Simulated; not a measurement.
Entries from a set of simulations; values are calculated unless marked as measured.

```
Cu(111) / 5.5 Å vacuum / Rh(111): current against voltage
1.0
     2.55616    0.00000    0.00000
    -1.27808    2.21370    0.00000
     0.00000    0.00000   66.76028
Cu Rh
12 11
Direct
  0.00000 0.00000 0.10485
  0.33333 0.66667 0.13612
  0.66667 0.33333 0.16738
  0.00000 0.00000 0.19864
  0.33333 0.66667 0.22990
  0.66667 0.33333 0.26117
  0.00000 0.00000 0.29243
  0.33333 0.66667 0.32369
  0.66667 0.33333 0.35495
  0.00000 0.00000 0.38622
  0.33333 0.66667 0.41748
  0.66667 0.33333 0.44874
  0.33333 0.66667 0.53113
  0.66667 0.33333 0.56753
  0.00000 0.00000 0.60393
  0.33333 0.66667 0.64033
  0.66667 0.33333 0.67673
  0.00000 0.00000 0.71314
  0.33333 0.66667 0.74954
  0.66667 0.33333 0.78594
  0.00000 0.00000 0.82234
  0.33333 0.66667 0.85875
  0.66667 0.33333 0.89515
# method: plane-wave DFT, PBE, PAW files; density and current solved under bias between two reservoirs (Landauer), atoms on ideal sites; PAW set soft_1 (and 1 further level or step)
# program: unnamed code
# settings of one run: cutoff 420 eV, 9×9×1 k-mesh, Fermi-Dirac occupations, smearing width 0.1 eV, left face Cu(111), right face Rh(111), gap width 5.5 A, plane to plane, PAW set soft 1
# cost: 1 run, 4.9 min in all on 8 threads of Intel Xeon Platinum 8375C at 2.90GHz (Ice Lake), shared host (the runs of this entry)
# notes: The program’s warnings: xc potential rough in thin density.
# conductance at 0 V: 1.3e13 S/m²
# current density at -1.6 V: -1.47e13 A/m²
# current density at -0.8 V: -8.89e12 A/m²
# current density at 0.8 V: 1.03e13 A/m²
# current density at 1.6 V: 2.34e13 A/m²
# voltage drop at 1.6 V: 1.58 V
```

[Logs are printed without paths, hosts, clocks, repeated set-up lines and the standing remarks that a program may print on its own settings, such as how far it seeks lower states.]

[Hosts, paths, dates, database ids (printed as entryN), source tags and the programs' standing remarks are cut or masked in the printed files.]
